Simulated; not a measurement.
# How settings change the result for twisted Ti2CO2 MXene bilayer, 38.21° (70 atoms), part 2 of 2

Aim: see how far forces, energy and gap of twisted Ti2CO2 MXene bilayer, 38.21° (70 atoms) move when the settings change, and what each change costs. A setting counts as converged where the r.m.s. difference of forces stays under 1 % of the r.m.s. force.

Kohn-Sham DFT, PBE+D3(BJ), PAW (set soft_2), plane waves.

The cell: 14 C, 28 Ti and 28 O. The main run has no spin polarisation.

So far. Step 4 (Cutoff 350 eV): Forces differ from the reference by 5.0 meV/Å r.m.s., 2.6 % of their size, over a tolerance of 1 %; the energy by +45 meV/atom.

## Step 5: Γ point alone

Γ alone is the cheapest sampling; it is sound only if the cell is large enough.

The input, input.yaml:

```yaml
crystal:
  lattice:
    - [8.0166, 0.0, 0.0]
    - [-4.0083, 6.94258, 0.0]
    - [0.0, 0.0, 25.59]
  atoms:
    [... the 70 atom lines of step 2 ...]
kpoints:
  mp_grid: { grid: [1, 1, 1] }
hamiltonian:
  xc: pbe
  dispersion: d3bj
scf:
  occupations: { method: fermi_dirac, width: 0.025 }
output:
  forces: true
  populations: true
  dos:
    method: { smearing: { sigma: 0.1 } }
    de: 0.1
    projected:
      site_lists:
        C: [C]
        O: [O]
        Ti: [Ti]
        layer_1: [0, 1, 2, 3, 4, 5, 6, 7, 8, 9, 10, 11, 12, 13, 14, 15, 16, 17, 18, 19, 20, 21, 22, 23, 24, 25, 26, 27, 28, 29, 30, 31, 32, 33, 34]
        layer_2: [35, 36, 37, 38, 39, 40, 41, 42, 43, 44, 45, 46, 47, 48, 49, 50, 51, 52, 53, 54, 55, 56, 57, 58, 59, 60, 61, 62, 63, 64, 65, 66, 67, 68, 69]
  eigenvalues: true
```

Launch:

```bash
$ dft run input.yaml --threads 4 --pin off --max-ram 8192MiB --backend cpu --events-out ev --progress --plain --runs-dir out
```

Numbers of over 12 decimals in the logs are rounded to 6 here.

The program printed:

```text
[...]
Crystal: 70 atoms, lattice volume = 1424.234 Å³
Basis set: ecut = 420 eV, 27943 PW (Γ), exchange–correlation on 108×108×360 points (8 copies of the dense FFT grid, shifted against one another)
Bands: 350, of which v1, the nominal top of the filled ones, is band 280 counted from 1 (279 counted from 0)
Symmetry: 1 space group operations
[...]
k-points: 1
[...]
SCF iter   1: F=—  HF=-89482.335547 eV  |F-HF|=—  |Δ(HF+E_count)|=         —  Δρ=8.51e-3  dr2=1.54e0  ethr=1.77e-3  ⟨swp⟩=7.0  Hψ=1430  notcnv=0  defer=24
[...]
SCF iter  13: F=-89482.054719 eV  HF=-89482.054719 eV  |F-HF|=1.50e-8  |Δ(HF+E_count)|=   5.41e-8  Δρ=1.55e-6  dr2=4.96e-8  ethr=1.79e-11  ⟨swp⟩=15.0  Hψ=1544  notcnv=0
SCF 1 converged in 13 iterations: F = -89482.054719 eV  dr2 = 4.96e-8
[...]
SCF converged after 13 iterations
Free energy (F): -89482.054719 eV
[...]
Internal energy: -89482.054394 eV  (E = F + TS)
E sigma→0 (E₀):  -89482.054557 eV
Entropy (-TS):   -0.000325 eV (-0.005 meV/atom)
Fermi energy:    3.737531 eV
[...]
--- Forces (eV/Å), atoms counted from 1 ---
  atom   1  C     -0.02609001     0.28778665    -0.03989291
  atom   2  Ti    -0.36225196    -0.19448000    -0.57609537
  atom   3  Ti    -0.00966870     0.04015766     0.51876641
  atom   4  O      0.01803266    -0.00707727     0.05243340
  atom   5  O     -0.00402448     0.16623321    -0.30934223
  atom   6  C      0.11968319     0.39129275     0.08535277
  atom   7  Ti     0.07168417     0.14904435    -0.49856971
  atom   8  Ti    -0.05246633    -0.05474137     0.39796681
  atom   9  O     -0.18475507     0.01412676     0.11495223
  atom  10  O      0.08956350     0.07330647    -0.19783396
  atom  11  C      0.02260008    -0.03417563     0.31702099
  atom  12  Ti     0.32609921    -0.01130838    -0.43685547
  atom  13  Ti    -0.09518482     0.12112080     0.47519818
  atom  14  O     -0.08282908     0.04715416     0.13462182
[...]
atom  69  O      0.07608514     0.08501697     0.33606158
  atom  70  O     -0.22285187     0.07213700     0.17674667
  max |Σ_I F_I| component: 8.45e-5 eV/Å
--- Band table (eV) ---
[...]
--- Löwdin populations: 70 sites ---
  site symbol       q [e]
     0      C      4.9101
     1     Ti     10.8719
     2     Ti     10.8552
[...]
69      O      6.6198
  spilling = 0.003559 (of n_electrons = 560.000000)
```

Wall time 12 s (4 threads of Intel Xeon Platinum 8559C (Emerald Rapids), shared host); peak memory 1.9 GiB.

Forces differ from the reference by 162 meV/Å r.m.s., 84 % of their size, far over a tolerance of 1 %; the energy by +21 meV/atom and the gap by +0.14 eV. The setting is coarser than the default on purpose.

## Step 6: Cost against change

Each row is set against the plane-wave reference (Kohn-Sham DFT, PBE+D3(BJ), PAW (set soft_2), plane waves; r.m.s. force component 0.192 eV/Å). Energies are set beside the reference only for runs with its functional, potentials and electron count. Times are for 4 threads of Intel Xeon Platinum 8559C (Emerald Rapids), shared host. The reference's time includes grids, which some other runs skip.

```csv
run,"Δ force, r.m.s. (meV/Å)",share of r.m.s. force (%),Δ energy (meV/atom),Δ gap (eV),cycles,time,host memory (GiB)
reference,-,-,-,-,13,1.8 min,5.5
cutoff 200 eV,653,340,4718,-0.035,15,48 s,3.6
cutoff 350 eV,5.04,2.62,44.6,-6.0e-4,13,80 s,5.5
Γ point alone,162,84.4,21.3,0.144,13,12 s,1.9
```

## Step 7: The reference in detail

The comparisons rest on this run, so its electronic structure is set out here.

Length of the force by element:

```
element  coordination  atoms  mean length of the force (eV/Å)  spread   least   most
      C           all     14                            0.277   0.103   0.105  0.458
      O           all     28                            0.233   0.110  0.0904  0.529
     Ti           all     28                            0.380   0.151  0.0835  0.680
```

Löwdin charges by element (they lack the spilled electrons, 0.028 e an atom on average):

| element | coordination | atoms | mean charge (e) | spread | least | most |
| --- | --- | --- | --- | --- | --- | --- |
| C | all | 14 | -0.904 | 0.0017 | -0.906 | -0.901 |
| O | all | 28 | -0.606 | 0.0049 | -0.613 | -0.594 |
| Ti | all | 28 | 1.13 | 0.0048 | 1.12 | 1.14 |

By region:

| region | atoms | mean length of the force (eV/Å) |
| --- | --- | --- |
| layer 1 | 35 | 0.282 |
| layer 2 | 35 | 0.319 |

States in the cell by windows of 1 eV, zero at the Fermi level; the larger projections on atomic orbitals stand beside the total:

```csv
from (eV),to (eV),total,layer 2,layer 1,Ti d,O p,C p,C s
-18,-12,0.0,0.0,0.0,0.0,0.0,0.0,0.0
-12,-11,3.9,2.3,1.6,0.2,0.1,0.0,2.2
-11,-10,17.5,9.6,7.9,2.9,0.3,0.3,10.8
-10,-9,6.6,2.1,4.5,1.5,0.1,0.0,4.6
-9,-7,0.0,0.0,0.0,0.0,0.0,0.0,0.0
-7,-6,11.5,6.4,5.0,2.8,5.7,1.6,0.1
-6,-5,64.8,32.8,31.8,16.0,39.8,5.2,0.3
-5,-4,89.6,43.5,45.4,18.2,61.0,6.4,0.9
-4,-3,22.6,11.8,10.7,6.7,9.0,6.1,0.1
-3,-2,35.7,18.0,17.3,9.8,9.8,14.7,0.1
-2,-1,25.2,11.8,13.2,7.2,6.3,10.8,0.1
-1,0,2.6,0.8,1.8,0.7,0.7,1.2,0.0
0,1,29.0,14.8,14.0,23.1,4.3,1.0,0.2
1,2,67.8,35.1,32.2,59.9,4.3,2.4,0.0
```

The curve was stored every 0.100 eV, coarse against its broadening of 0.08 eV, so these counts are rough.

Between -26 and -18 eV lie 56 more states.

The stored curve holds about 336 of the 560 electrons; the rest, give or take the few that broadening carries across the Fermi level, lie in deeper levels below its range.

The levels nearest the highest filled one (over half full), pooled over k-points and spins:

```
level less the highest filled one (eV)  occupation
                                -0.815           2
                                -0.804           2
                                -0.136           2
                                -0.132           2
                               -0.0147        1.99
                                     0        1.99
                                 0.281       0.004
                                 0.284       0.003
                                 0.302       0.002
                                 0.332       0.001
                                 0.334           0
                                 0.349           0
```

Planar average of the electrostatic potential energy along the normal, with the Fermi level as zero, after a running mean with a triangular window 4 Å wide at its base:

| height (Å) | potential energy (eV) |
| --- | --- |
| 0.0 | 5.57 |
| 0.7 | 5.57 |
| 1.4 | 5.58 |
| 2.1 | 5.58 |
| 2.8 | 5.59 |
| 3.7 | 5.59 |
| 4.4 | 5.52 |
| 5.1 | 4.71 |
| 5.8 | 2.10 |
| 6.5 | -2.31 |
| 7.3 | -6.72 |
| 8.0 | -9.01 |
| 8.7 | -9.18 |
| 9.4 | -9.09 |
| 10.2 | -9.23 |
| 10.9 | -7.84 |
| 11.7 | -4.14 |
| 12.4 | -0.46 |
| 13.1 | -0.04 |
| 13.8 | -3.22 |
| 14.5 | -7.25 |
| 15.2 | -9.21 |
| 16.1 | -9.26 |
| 16.8 | -9.29 |
| 17.5 | -9.29 |
| 18.2 | -7.50 |
| 18.9 | -3.37 |
| 19.6 | 1.25 |
| 20.3 | 4.26 |
| 21.0 | 5.38 |
| 21.8 | 5.52 |
| 22.6 | 5.54 |
| 23.3 | 5.55 |
| 24.0 | 5.55 |
| 24.7 | 5.56 |
| 25.4 | 5.56 |

Electrostatic potential energy in the ca plane at fractional y = 0.045, with atoms of Ti and O within 0.2 Å of it. With pseudopotentials it is smooth inside the atoms' cores, unlike the true potential.

Ten even steps from '0' (-34 eV) to '9' (9 eV), each cell a mean:
```
47888999999998888732688889999999999999999999
88777899999987645777888888999999999999999999
87445789999985201478888732699999999999999999
85213689999973000168988400289999999999999999
85213689999973000168988500289999999999999999
77545789999985201478887633699999999999999999
77777899999987655788754468999999999999999999
68888899999842688888620037899999999999999999
88888899999700388888500016899999999999999999
87556789999821588888510027899999999999999999
74112689999976777888742358999999999999999999
73000489999998766788877788999999999999999999
73001489999998766766788889999999999999999999
85213689999998777765788889999999999999999999
88666679999998888877776678999999999999999999
88883006999987888888742358999999999999999999
89871004999965777888631257999999999999999999
99884016999976767888742358999999999999999999
88887679999988767888865678999999999999999999
68888899999998777765788889999999999999999999
16888999999999888610488889999999999999999999
06888999999999888500378889999999999999999999
```
Columns run along c (16.0 Å, from fractional 0.37 to 1.00 of the cell; values clipped at the 3rd and 97th percentile), rows up along a (8.0 Å). Atoms in or near the plane, at fractional coordinates: O at (0.45, 0.24), Ti at (0.59, 0.81), O at (0.73, 0.81).

Valence density in the ca plane at fractional y = 0.045, with atoms of Ti and O within 0.2 Å of it. It is the smooth field of the valence electrons, not physical close to the nuclei.

Ten steps, logarithmic in the rise over the least value, from '0' (0.0 e/Å³) to '9' (8.5 e/Å³), each cell a mean:
```
55432221100001122345554322211000000000000000
44333332110001234444443233432100000000000000
33345443210001368863322246764200000000000000
22356643100001489984222258985200000000000000
33467632100001489984222258985200000000000000
44445421100012368863222246764100000000000000
55433221100123444432223454432100000000000000
55432222100146764222235887311000000000000000
44332333210247874222237998410000000000000000
33344433210146764222236887421000000000000000
22478742100124553322334565321000000000000000
23589852100012333333433333331000000000000000
23589852100001123344543223321000000000000000
22367643210001222344554322221000000000000000
22233455420012332234444332210000000000000000
22223688631124543223334664210000000000000000
22124799741135654222234675321000000000000000
22223688631124554322224665321000000000000000
33323455420013333333333343321000000000000000
55432232100011222344544322221000000000000000
66532111000001112345664321110000000000000000
66532111000001112346665321100000000000000000
```
Columns run along c (16.0 Å, from fractional 0.35 to 0.98 of the cell), rows up along a (8.0 Å). Atoms in or near the plane, at fractional coordinates: O at (0.45, 0.24), Ti at (0.59, 0.81), O at (0.73, 0.81).

Mean Löwdin charges: C -0.90, O -0.61, Ti +1.13 e (they miss 0.35 % of the electrons, so they add up to more than the cell's charge). Just under the Fermi level the largest share is C p (54 % of the projected weight), just over it Ti d (74 % of the projected weight). The potential stands 5.54 eV above the Fermi level over the upper face and 5.59 eV under the lower one, a reading of the work function, with no dipole correction. The Fermi level falls in a spacing of 0.28 eV between levels, so it is uncertain by that much.

## Step 8: Structure statistics

These statistics describe the geometry on which the runs were made.

Normalised to the volume that the atoms fill. g(r), total and by pair (bins of 0.2 Å):

| r (Å) | total | O-O | O-Ti | O-C | Ti-Ti | Ti-C | C-C |
| --- | --- | --- | --- | --- | --- | --- | --- |
| 1.90 | 2.60 | 0.00 | 8.10 | 0.00 | 0.00 | 0.00 | 0.00 |
| 2.10 | 1.85 | 0.00 | 0.19 | 0.00 | 0.00 | 11.20 | 0.00 |
| 2.30 | 0.37 | 0.00 | 0.00 | 0.00 | 0.00 | 2.33 | 0.00 |
| 2.50 | 0.00 | 0.00 | 0.00 | 0.00 | 0.00 | 0.00 | 0.00 |
| 2.70 | 0.08 | 0.30 | 0.00 | 0.20 | 0.00 | 0.00 | 0.00 |
| 2.90 | 1.34 | 0.17 | 0.00 | 7.90 | 0.17 | 0.00 | 0.69 |
| 3.10 | 3.29 | 7.10 | 0.00 | 0.00 | 10.09 | 0.00 | 13.35 |
| 3.30 | 0.07 | 0.44 | 0.00 | 0.00 | 0.00 | 0.00 | 0.00 |
| 3.50 | 0.46 | 0.12 | 1.38 | 0.00 | 0.00 | 0.00 | 0.00 |
| 3.70 | 1.51 | 0.40 | 2.20 | 0.00 | 0.00 | 4.63 | 0.00 |
| 3.90 | 0.09 | 0.30 | 0.13 | 0.00 | 0.00 | 0.00 | 0.00 |
| 4.10 | 0.69 | 0.00 | 0.27 | 3.77 | 0.00 | 0.00 | 0.00 |
| 4.30 | 0.37 | 0.13 | 0.25 | 0.00 | 1.69 | 0.00 | 0.00 |
| 4.50 | 0.09 | 0.46 | 0.00 | 0.00 | 0.11 | 0.00 | 0.00 |
| 4.70 | 2.50 | 1.42 | 6.30 | 0.00 | 0.10 | 1.51 | 0.00 |
| 4.90 | 0.78 | 0.20 | 0.14 | 0.19 | 0.20 | 4.06 | 0.00 |
| 5.10 | 0.88 | 0.18 | 0.05 | 5.08 | 0.18 | 0.00 | 0.00 |
| 5.30 | 1.49 | 2.59 | 0.16 | 0.34 | 4.87 | 0.00 | 4.69 |
| 5.50 | 0.19 | 0.15 | 0.31 | 0.43 | 0.00 | 0.00 | 0.00 |
| 5.70 | 0.25 | 1.01 | 0.00 | 0.31 | 0.21 | 0.00 | 0.00 |
| 5.90 | 0.15 | 0.20 | 0.14 | 0.13 | 0.14 | 0.22 | 0.00 |
| 6.10 | 0.95 | 1.89 | 0.24 | 0.50 | 1.89 | 0.29 | 3.51 |
| 6.30 | 1.30 | 0.48 | 3.50 | 0.23 | 0.12 | 0.29 | 0.00 |
| 6.50 | 0.90 | 1.43 | 0.16 | 0.21 | 0.27 | 3.39 | 0.00 |
| 6.70 | 0.63 | 0.00 | 0.25 | 3.19 | 0.02 | 0.22 | 0.00 |
| 6.90 | 0.51 | 0.20 | 0.49 | 0.20 | 1.51 | 0.28 | 0.00 |
| 7.10 | 0.95 | 0.17 | 1.99 | 0.18 | 0.12 | 1.45 | 0.06 |
| 7.30 | 0.47 | 0.31 | 0.27 | 1.46 | 0.35 | 0.17 | 0.35 |

Bonds by pair of elements; cutoffs follow the first minimum of g(r), held within bounds set by covalent radii, and pairs that aren't listed don't count as bonded:

```csv
pair A-B,cutoff (Å),bonds,mean length (Å),spread (Å),shortest (Å),B about A,A about B
O-Ti,2.64,84,1.97,0.014,1.94,3,3
Ti-C,2.64,84,2.19,0.015,2.15,3,6
```

How many atoms have how many bonded neighbours:

```csv
element,mean,3,6
C,6,0,14
O,3,28,0
Ti,6,0,28
```

With the cutoffs above, all C atoms have 6, all O atoms have 3 and all Ti atoms have 6 bonded neighbours.

The surroundings of O44, picked at random, nearest first, numbered as they follow in the input and with coordinates relative to it.

```csv
atom,x,y,z,distance (Å),bonds,Löwdin charge (e),Fx,Fy,Fz (eV/Å)
O44,0.00,0.00,0.00,0.00,3,-0.61,-0.026,-0.030,-0.193
Ti42,0.57,-1.65,-0.91,1.97,6,1.13,-0.011,-0.136,-0.151
Ti52,-1.71,0.31,-0.93,1.97,6,1.13,-0.273,0.237,-0.041
Ti62,1.14,1.32,-0.92,1.97,6,1.13,0.135,-0.138,-0.198
C41,1.72,-0.32,-2.22,2.83,6,-0.90,-0.161,-0.081,0.028
C56,-1.15,-1.32,-2.24,2.84,6,-0.91,0.215,0.012,0.329
C51,-0.58,1.68,-2.22,2.84,6,-0.91,0.037,-0.434,-0.139
O69,2.85,0.99,-0.03,3.02,3,-0.61,0.086,0.035,0.080
O39,2.27,-1.99,-0.02,3.02,3,-0.61,0.072,0.155,0.053
O64,0.57,2.98,-0.01,3.03,3,-0.60,0.066,-0.025,0.207
O59,-2.87,-0.99,-0.02,3.04,3,-0.61,0.068,-0.051,0.069
O54,-2.31,1.98,0.00,3.04,3,-0.61,0.107,-0.017,-0.177
O49,-0.58,-2.98,-0.01,3.04,3,-0.61,0.027,0.097,-0.132
```

The column of bonds counts only the pairs O-Ti within 2.64 Å, Ti-C within 2.64 Å; other neighbours, such as metal atoms beside each other in a compound, aren't counted, and periodic images can show an atom twice.

## Step 9: Summary of results

| Item | Value |
| --- | --- |
| free energy per atom | -1278.3364 eV/atom |
| r.m.s. force component | 0.1921 eV/Å |
| gap (highest filled to lowest empty level) | 0.2813 eV |
| potential in mid-vacuum, over the Fermi level | 5.566 eV |
| wall time of the 4 DFT runs | 4.2 min |

**Reading.** No finished run tests a higher cutoff or a denser k-mesh on its own, so convergence there is open. Of the numerical variants, cutoff 350 eV (2.6 %), Γ point alone (84 %) and cutoff 200 eV (340 %) lie over 1 %.

The highest filled and lowest empty levels differ by 0.281 eV (on the run's k-points); a semilocal functional tends to put such gaps too low. The potential stands 5.54 eV above the Fermi level over the upper face and 5.59 eV under the lower one, a reading of the work function, with no dipole correction. The Fermi level falls in a spacing of 0.28 eV between levels, so it is uncertain by that much. With the cutoffs above, all C atoms have 6, all O atoms have 3 and all Ti atoms have 6 bonded neighbours.

**Limits.** The geometry was built by rule, was displaced at random and isn't relaxed at this level: its force components are 0.19 eV/Å r.m.s.

[Logs are printed without paths, hosts, clocks, repeated set-up lines and the standing remarks that a program may print on its own settings, such as how far it seeks lower states.]

[Hosts, paths, dates, database ids (printed as entryN), source tags and the programs' standing remarks are cut or masked in the printed files.]
